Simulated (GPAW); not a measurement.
# As K-edge XANES of zinc-blende (GaAs)₁₋ₓ(InAs)ₓ at x = 0.75, part 2 of 3

What does the As K edge look like in zinc-blende (GaAs)₁₋ₓ(InAs)ₓ at x = 0.75?

GPAW 26.7.0; X-ray absorption from dipole matrix elements to empty bands, plane-wave PAW PBE.

So far. Step 3 (The field without a hole): The mesh shows no gap, so the system is treated as a metal and the core electron is put at the Fermi level (neutral cell).

## 5. Spectrum with XCH, As atom 2

The holes are 8.4 Å apart. In GPAW the data set carries the hole's charge, so charge=0 means a charged cell and charge=-1 a neutral one. The excited electron is kept in the cell, where it fills the lowest empty states and screens the hole. After the field has converged, empty bands are computed with the density fixed and the dipole matrix elements are summed.

The absorber has 1 Ga at 2.48 Å and 3 In at 2.61 Å (distorted tetrahedral).

File xas.py:

```python
import numpy as np
from ase import Atoms
from ase.parallel import parprint, paropen
from gpaw import GPAW, PW, FermiDirac, Mixer, MixerDif, setup_paths
from gpaw.test import gen
setup_paths.insert(0, '.')
gen('As', name='fch1s', xcname='PBE', corehole=(1, 0, 1), write_xml=True)
from gpaw.mpi import world
world.barrier()

atoms = Atoms('InAsInAsGaAsInAsInAsInAsGaAsInAs',
    cell=[[0, 5.95675, 5.95675],
     [5.95675, 0, 5.95675],
     [5.95675, 5.95675, 0]],
    scaled_positions=[[0.0010934, 0.9998043, 0.0020303],
     [0.1215385, 0.1403241, 0.1205746],
     [0.0017947, 0.9975526, 0.4996502],
     [0.1245739, 0.1247396, 0.6253118],
     [0.0003858, 0.5010681, 0.0000296],
     [0.1348036, 0.6164861, 0.1158989],
     [0.9984423, 0.5009796, 0.4990357],
     [0.1198718, 0.6187354, 0.6398098],
     [0.5013155, 0.9990799, 0.0006085],
     [0.6213372, 0.1402151, 0.1192368],
     [0.500175, 0.0021073, 0.4981163],
     [0.6259425, 0.1258092, 0.6242747],
     [0.5004234, 0.5005965, 0.0012133],
     [0.6347115, 0.6158734, 0.1170337],
     [0.4996767, 0.5022991, 0.5005162],
     [0.618857, 0.6228367, 0.6405368]],
    pbc=True)
atoms.calc = calc = GPAW(legacy_gpaw=True, mode=PW(400, force_complex_dtype=True), xc='PBE', setups={1: 'fch1s'},
    kpts={'size': (3, 3, 3), 'gamma': True}, occupations=FermiDirac(0.1),
    charge=-1, mixer=Mixer(0.1, 5, 50), maxiter=150,
    convergence={'density': 0.0001, 'eigenstates': 1e-6}, txt='scf.txt')
energy = atoms.get_potential_energy() + calc.get_reference_energy()
ef = calc.get_fermi_level()
out = dict(energy=energy, fermi=ef, forces=atoms.get_forces().tolist())
parprint(f'all-electron energy {energy:.4f} eV, Fermi level {ef:.4f} eV')
ev = np.array([[calc.get_eigenvalues(k, s) for k in range(len(calc.get_ibz_k_points()))] for s in range(calc.get_number_of_spins())])
out['homo'], out['lumo'], out['counts'] = ev[ev < ef].max(), ev[ev > ef].min(), sorted(set((ev < ef).sum((0, 2)).tolist()))
out['filled'] = (ev[:, 0] < ef).sum(1).tolist()

from ase.units import Ha
from gpaw.xas import dipole_matrix_elements
nb = int(calc.get_number_of_electrons() / 2) + 216
top, nb = nb, nb + 8 + nb // 12
nscf = calc.fixed_density(kpts={'size': (4, 4, 4), 'gamma': True}, nbands=nb,
    convergence={'bands': top, 'eigenstates': 5e-3}, maxiter=60, txt='nscf.txt')
cell = atoms.cell.array
ops = [cell.T @ U.T @ np.linalg.inv(cell.T) for U in nscf.wfs.kd.symmetry.op_scc]
E = np.arange(-6, 30, 0.1)
fwhm = np.interp(E, [4, 25], [2.14, 3.5])
Y, X, zero, highest = 0, 0, 1e9, 1e9
for spin in range(nscf.get_number_of_spins()):
    wfs = nscf.wfs
    mine = wfs.bd.get_slice()  # this rank's bands
    A = dipole_matrix_elements(wfs.setups[1])
    eps = np.zeros((wfs.kd.nibzkpts, nb))
    d = np.zeros((3, A.shape[1], wfs.kd.nibzkpts, nb), complex)
    for kpt in wfs.kpt_u:
        if kpt.s == spin and 1 in kpt.P_ani:
            eps[kpt.k, mine] = kpt.eps_n * Ha
            d[:, :, kpt.k, mine] = (kpt.weight * wfs.nspins / 2) ** 0.5 * np.inner(A, kpt.P_ani[1])
    world.sum(eps)
    world.sum(d)
    T = np.einsum('amkn,bmkn->abkn', d, d.conj()).real
    T = sum(np.einsum('ai,ijkn,bj->abkn', R, T, R) for R in ops) / len(ops)
    empty = eps > ef
    zero, highest = min(zero, eps[empty].min()), min(highest, eps[:, top - 1].min())
    lines = [(eps, T, empty)] if spin == 0 else lines + [(eps, T, empty)]
for eps, T, empty in lines:
    f = np.einsum('aakn->akn', T).reshape(3, -1)
    x = eps.ravel() - zero
    w = np.interp(x, E, fwhm) / 2.35482
    g = np.exp(-0.5 * ((E[:, None] - x) / w) ** 2) / (w * (2 * np.pi) ** 0.5)
    Y = Y + (f * empty.ravel()) @ g.T
    X = X + (f * ~empty.ravel()) @ g.T
out.update(E=E.round(2).tolist(), xas=Y.tolist(), xes=X.tolist(), zero=zero, valid=highest - zero, nk=len(eps), nb=nb)
for i in range(0, len(E), 10):
    parprint(f'{E[i]:7.2f}', *(f'{v:10.3e}' for v in Y[:, i]))
import json
with paropen('out.json', 'w') as f:
    json.dump(out, f)
```

On the command line:

```bash
OMP_NUM_THREADS=1 mpirun -n 4 gpaw python xas.py
```

Numbers of over 12 decimals in the logs are rounded to 6 here.

The program printed:

```text
Input parameters:
  charge: -1
  convergence: {density: 0.0001,
                eigenstates: 1e-06}
  kpts: {gamma: True,
         size: (3, 3, 3)}
  maxiter: 150
  mixer: {backend: pulay,
          beta: 0.1,
          method: separate,
          nmaxold: 5,
          weight: 50}
  mode: {ecut: 400.0,
         force_complex_dtype: True,
         name: pw}
  occupations: {fixmagmom: False,
                name: fermi-dirac,
                width: 0.1}
  setups: {1: fch1s}
  xc: PBE

Initialize ...

[... PAW data sets ...]

Reference energy: -1545734.045538  # eV

Spin-paired calculation

[... convergence settings ...]
Symmetries present (total): 1
  [... symmetry matrices ...]

27 k-points: 3 x 3 x 3 Monkhorst-Pack grid
14 k-points in the irreducible part of the Brillouin zone
       k-points in crystal coordinates                weights
   0:     0.00000000    0.00000000    0.00000000          1/27
   1:     0.00000000    0.00000000    0.33333333          2/27
   2:     0.00000000    0.33333333   -0.33333333          2/27
   3:     0.00000000    0.33333333    0.00000000          2/27
   4:     0.00000000    0.33333333    0.33333333          2/27
   5:     0.33333333   -0.33333333   -0.33333333          2/27
   6:     0.33333333   -0.33333333    0.00000000          2/27
   7:     0.33333333   -0.33333333    0.33333333          2/27
   8:     0.33333333    0.00000000   -0.33333333          2/27
   9:     0.33333333    0.00000000    0.00000000          2/27
          ...
  13:     0.33333333    0.33333333    0.33333333          2/27

Wave functions: Plane wave expansion
  Cutoff energy: 400.000 eV
  Number of coefficients (min, max): 7668, 7727
  Pulay-stress correction: 0.000000 eV/Ang^3 (de/decut=0.000000)
  Using FFTW library
  Wavefunction extrapolation:
    Improved wavefunction reuse through dual PAW basis

Occupation numbers: Fermi-Dirac:
  width: 0.1000  # eV

Eigensolver
   Davidson(niter=2)

Densities:
  Coarse grid: 40*40*40 grid
  Fine grid: 80*80*80 grid
  Total Charge: 0.000000

Density mixing:
  Method: separate
  Backend: pulay
  Linear mixing parameter: 0.1
  old densities: 5
  Width of damping distribution: 1.1
  Damping of long wavelength oscillations: 50

[... Hamiltonian set-up ...]
Number of atoms: 16
Number of atomic orbitals: 94
Number of bands in calculation: 79
Number of valence electrons: 125
Bands to converge: occupied

... initialized

Initializing position-dependent things.

Density initialized from atomic densities
Creating initial wave functions:
  79 bands from LCAO basis set

                        In

                           As
                    In
                 As
                      In
                   As
             Ga            In
          As             As
              In  In
               As

           Ga    As
        As

Atomic positions and initial magnetic moments

Positions:
   0 In     5.967678    0.018607    5.962097    ( 0.0000,  0.0000,  0.0000)
   1 As     1.554108    1.442207    1.559850    ( 0.0000,  0.0000,  0.0000)
   2 In     8.918463    2.986982    5.952862    ( 0.0000,  0.0000,  0.0000)
   3 As     4.467869    4.466882    1.485098    ( 0.0000,  0.0000,  0.0000)
   4 Ga     2.984914    0.002474    2.987036    ( 0.0000,  0.0000,  0.0000)
   5 As     4.362634    1.493372    4.475245    ( 0.0000,  0.0000,  0.0000)
   6 In     5.956841    8.920102    8.931681    ( 0.0000,  0.0000,  0.0000)
[...]
13 As     4.365744    4.477958    7.449422    ( 0.0000,  0.0000,  0.0000)
  14 In     5.973520    5.957899    5.968519    ( 0.0000,  0.0000,  0.0000)
  15 As     7.525600    7.501894    7.396459    ( 0.0000,  0.0000,  0.0000)

Unit cell:
           periodic     x           y           z      points  spacing
  1. axis:    yes    0.000000    5.956750    5.956750    40     0.1720
  2. axis:    yes    5.956750    0.000000    5.956750    40     0.1720
  3. axis:    yes    5.956750    5.956750    0.000000    40     0.1720

  Lengths:   8.424117   8.424117   8.424117
  Angles:   60.000000  60.000000  60.000000

Effective grid spacing dv^(1/3) = 0.1876

iter:   1   -76.700477
iter:   2   -74.640220   -1.87  -1.11
iter:   3   -72.412139   -1.40  -1.17
iter:   4   -72.508812   -2.39  -1.41
iter:   5   -72.354852   -2.40  -1.52
iter:   6   -72.317093   -2.96  -2.01
iter:   7   -72.309444c  -3.74  -2.31
iter:   8   -72.309146c  -4.48  -2.83
iter:   9   -72.308713c  -4.82  -2.88
iter:  10   -72.308701c  -5.79  -3.20
iter:  11   -72.308765c  -5.41  -3.27
iter:  12   -72.308710c  -6.22c -3.67
iter:  13   -72.308699c  -6.99c -3.81
iter:  14   -72.308691c  -7.03c -3.89
iter:  15   -72.308690c  -7.63c -4.26c

Converged after 15 iterations.

Dipole moment: (-26.761773, -29.583624, -24.287462) |e|*Ang

Energy contributions relative to reference atoms: (reference = -1545734.045538)

Kinetic:       +241.498605
Potential:     -224.084266
External:        +0.000000
XC:             -91.585446
Entropy (-ST):   -0.057938
Local:           +1.891386
SIC:             +0.000000
--------------------------
Free energy:    -72.337660
Extrapolated:   -72.308690

Showing only first 2 kpts
 Kpt  Band  Eigenvalues  Occupancy
  0    60      4.74629    1.99998
  0    61      4.82371    1.99996
  0    62      4.83321    1.99995
  0    63      5.47711    1.97174

  1    60      4.57583    2.00000
  1    61      4.57729    2.00000
  1    62      5.46608    1.97466
[...]
Fermi level: 5.90165

No gap
No difference between direct/indirect transitions

Forces in eV/Ang:
  0 In   -0.50749   -0.35755   -0.55124
  1 As    0.04499   -0.06615    0.06616
  2 In    0.34591    0.48431   -0.50055
  3 As    0.04288    0.00669    0.12983
  4 Ga    0.59619   -0.49737    0.49666
  5 As   -0.04371    0.14159   -0.02509
  6 In    0.06741   -0.12197    0.06284
[...]
13 As   -0.03654    0.02666   -0.14319
 14 In    0.05793   -0.05662    0.12681
 15 As   -0.04460    0.02126   -0.03008
Scalar-relativistic atomic PBE calculation for As (Arsenic, Z=33)
Core hole in 1s state (1s occupation: 1.0)
600 radial gridpoints.
|------------------------------------------------|
|------------------------------------------------|
[... the atom generator's iteration count ...]

Energy contributions:
-------------------------
Kinetic:    +1851.248669
XC:           -73.531634
Potential:  -3600.166259
-------------------------
Total:      -1822.449223

state      eigenvalue         ekin         rmax
-----------------------------------------------
1s^1.0 :  -445.263957   560.000236        0.030
2s^2.0 :   -58.288052   111.893877        0.167
2p^6.0 :   -52.217924   110.227557        0.132
3s^2.0 :    -8.061247    26.339154        0.508
3p^6.0 :    -5.996830    24.149555        0.501
3d^10.0:    -2.360744    19.310469        0.452
4s^2.0 :    -0.971867     3.776914        1.511
4p^3.0 :    -0.567835     2.620394        1.753
-----------------------------------------------
(units: Bohr and Hartree)

Generating PAW setup
Kinetic energy of the core from tauc = 1855.494658136941
Cutoffs:
rc(s)=2.000
rc(p)=2.000
rc(d)=2.000
rc(vbar)=1.800
rc(comp)=2.000
rc(nct)=2.000

Kinetic energy of the core states: 1835.833659
Charge: 1.0
Core electrons: 27.0
Valence electrons: 5.0
Pseudo-core charge: 0.751850
Shape function alpha=2.500
Pseudo-electron charge 6.366203
state    eigenvalue         norm
--------------------------------
4s(2) :    -0.971867     1.258173
*s    :     0.028133
4p(3) :    -0.567835     1.032669
*p    :     0.432165
*d    :     0.000000
--------------------------------

Diagonalizing with gridspacing h=0.050

state   all-electron     PAW
-------------------------------
4s:      -0.971867    -0.972276
4p:      -0.567835    -0.568225
*d:                   -0.128592
*f:                   -0.019690
-------------------------------
all-electron energy -1545806.3542 eV, Fermi level 5.9016 eV
[...]
27.00  8.557e-08  8.450e-08  8.444e-08
  28.00  9.498e-08  9.354e-08  9.339e-08
  29.00  1.020e-07  1.009e-07  1.006e-07
```

Elapsed: 10 min, on 4 MPI ranks of Arm Neoverse V1, shared host; peak memory 0.96 GiB.

The As K spectrum, As atom 2, excited-electron core hole (neutral cell) (energy from the lowest empty level; intensity scaled to a mean of 1 over the first 20 eV):

```
E (eV)  isotropic  ε ∥ x  ε ∥ y
  -2.0       0.02   0.01   0.02
  -1.0       0.19   0.17   0.19
   0.0       0.72   0.68   0.73
   1.0       1.23   1.21   1.24
   2.0       1.36   1.36   1.36
   3.0       1.48   1.48   1.48
   4.0       1.42   1.42   1.42
   5.0       1.34   1.34   1.34
   6.0       1.32   1.32   1.31
   7.0       1.18   1.18   1.18
   8.0       0.95   0.95   0.96
   9.0       0.72   0.72   0.72
  10.0       0.69   0.69   0.69
  11.0       0.78   0.78   0.79
  12.0       0.86   0.85   0.86
  13.0       0.85   0.85   0.86
  14.0       0.83   0.83   0.83
  15.0       0.83   0.84   0.83
  16.0       0.81   0.82   0.81
  17.0       0.77   0.77   0.76
  18.0       0.79   0.79   0.79
  19.0       0.88   0.88   0.88
  20.0       0.94   0.95   0.94
  21.0       0.97   0.97   0.97
  22.0       0.99   0.98   0.99
  23.0       0.97   0.96   0.98
  24.0       0.89   0.88   0.89
  25.0       0.79   0.78   0.79
  26.0       0.75   0.75   0.75
  27.0       0.79   0.80   0.79
  28.0       0.88   0.89   0.87
```

Main maxima below 27 eV (height): 3.2 eV (1.49), 12.4 eV (0.86) and 22.2 eV (0.99). A K edge sees empty p states on the absorber.

The energy difference (zero at 11902 eV) isn't read as a photon energy: for so heavy an absorber the terms left out (the hole's spin, the functional's error) amount to tens of eV or more.

## 6. Cell without a hole, the energy reference

The absorbing element, whose data set is made anew, changes for the next run, so it gets a reference energy of its own.

File scf.py:

```python
import numpy as np
from ase import Atoms
from ase.parallel import parprint, paropen
from gpaw import GPAW, PW, FermiDirac, Mixer, MixerDif, setup_paths
from gpaw.test import gen
setup_paths.insert(0, '.')
gen('Ga', name='nch1s', xcname='PBE', corehole=(1, 0, 0), write_xml=True)
from gpaw.mpi import world
world.barrier()

atoms = Atoms('InAsInAsGaAsInAsInAsInAsGaAsInAs',
    cell=[[0, 5.95675, 5.95675],
     [5.95675, 0, 5.95675],
     [5.95675, 5.95675, 0]],
    scaled_positions=[[0.0010934, 0.9998043, 0.0020303],
     [0.1215385, 0.1403241, 0.1205746],
     [0.0017947, 0.9975526, 0.4996502],
     [0.1245739, 0.1247396, 0.6253118],
     [0.0003858, 0.5010681, 0.0000296],
     [0.1348036, 0.6164861, 0.1158989],
     [0.9984423, 0.5009796, 0.4990357],
     [0.1198718, 0.6187354, 0.6398098],
     [0.5013155, 0.9990799, 0.0006085],
     [0.6213372, 0.1402151, 0.1192368],
     [0.500175, 0.0021073, 0.4981163],
     [0.6259425, 0.1258092, 0.6242747],
     [0.5004234, 0.5005965, 0.0012133],
     [0.6347115, 0.6158734, 0.1170337],
     [0.4996767, 0.5022991, 0.5005162],
     [0.618857, 0.6228367, 0.6405368]],
    pbc=True)
atoms.calc = calc = GPAW(legacy_gpaw=True, mode=PW(400, force_complex_dtype=True), xc='PBE', setups={4: 'nch1s'},
    kpts={'size': (3, 3, 3), 'gamma': True}, occupations=FermiDirac(0.1),
    charge=0, mixer=Mixer(0.1, 5, 50), maxiter=150,
    convergence={'density': 0.0001, 'eigenstates': 1e-6}, txt='scf.txt')
energy = atoms.get_potential_energy() + calc.get_reference_energy()
ef = calc.get_fermi_level()
out = dict(energy=energy, fermi=ef, forces=atoms.get_forces().tolist())
parprint(f'all-electron energy {energy:.4f} eV, Fermi level {ef:.4f} eV')
ev = np.array([[calc.get_eigenvalues(k, s) for k in range(len(calc.get_ibz_k_points()))] for s in range(calc.get_number_of_spins())])
out['homo'], out['lumo'], out['counts'] = ev[ev < ef].max(), ev[ev > ef].min(), sorted(set((ev < ef).sum((0, 2)).tolist()))
out['filled'] = (ev[:, 0] < ef).sum(1).tolist()
import json
with paropen('out.json', 'w') as f:
    json.dump(out, f)
```

On the command line:

```bash
OMP_NUM_THREADS=1 mpirun -n 4 gpaw python scf.py
```

The program printed:

```text
Input parameters:
  convergence: {density: 0.0001,
                eigenstates: 1e-06}
  kpts: {gamma: True,
         size: (3, 3, 3)}
  maxiter: 150
  mixer: {backend: pulay,
          beta: 0.1,
          method: separate,
          nmaxold: 5,
          weight: 50}
  mode: {ecut: 400.0,
         force_complex_dtype: True,
         name: pw}
  occupations: {fixmagmom: False,
                name: fermi-dirac,
[...]
4s(2) :    -0.328732     1.135119
*s    :     0.671268
4p(1) :    -0.094810     1.011555
*p    :     0.905190
*d    :     0.000000
--------------------------------

Diagonalizing with gridspacing h=0.050

state   all-electron     PAW
-------------------------------
4s:      -0.328732    -0.328886
4p:      -0.094810    -0.094897
*d:                    0.028969
*f:                    0.063419
-------------------------------
all-electron energy -1557708.3571 eV, Fermi level 4.9848 eV
[key lines of the parts left out:]
Converged after 14 iterations.
Dipole moment: (-26.161760, -28.964852, -23.658761) |e|*Ang
Free energy:    -62.718667
Fermi level: 4.98478
```

It took 78 s on 4 MPI ranks; peak memory 0.37 GiB; 5.2 min of CPU time.

Reference energy: -1557708.357 eV with the cores included.

(Part 2 of 3 ends here.)

[Banner, clock and machine lines of the logs are left out without a mark of their own.]

[Logs are printed without paths, hosts, clocks, repeated set-up lines and the standing remarks that a program may print on its own settings, such as how far it seeks lower states.]

[Hosts, paths, dates, database ids (printed as entryN), source tags and the programs' standing remarks are cut or masked in the printed files.]

[Lists of maxima count a maximum above −3 eV only where it reaches 4 % of the highest in the window and stands out from its surroundings by 2 % of it (1.5 % where it reaches 55 %); shoulders and weaker maxima are passed over, and of the rest the first, up to two pre-edge ones and the few strongest are named.]
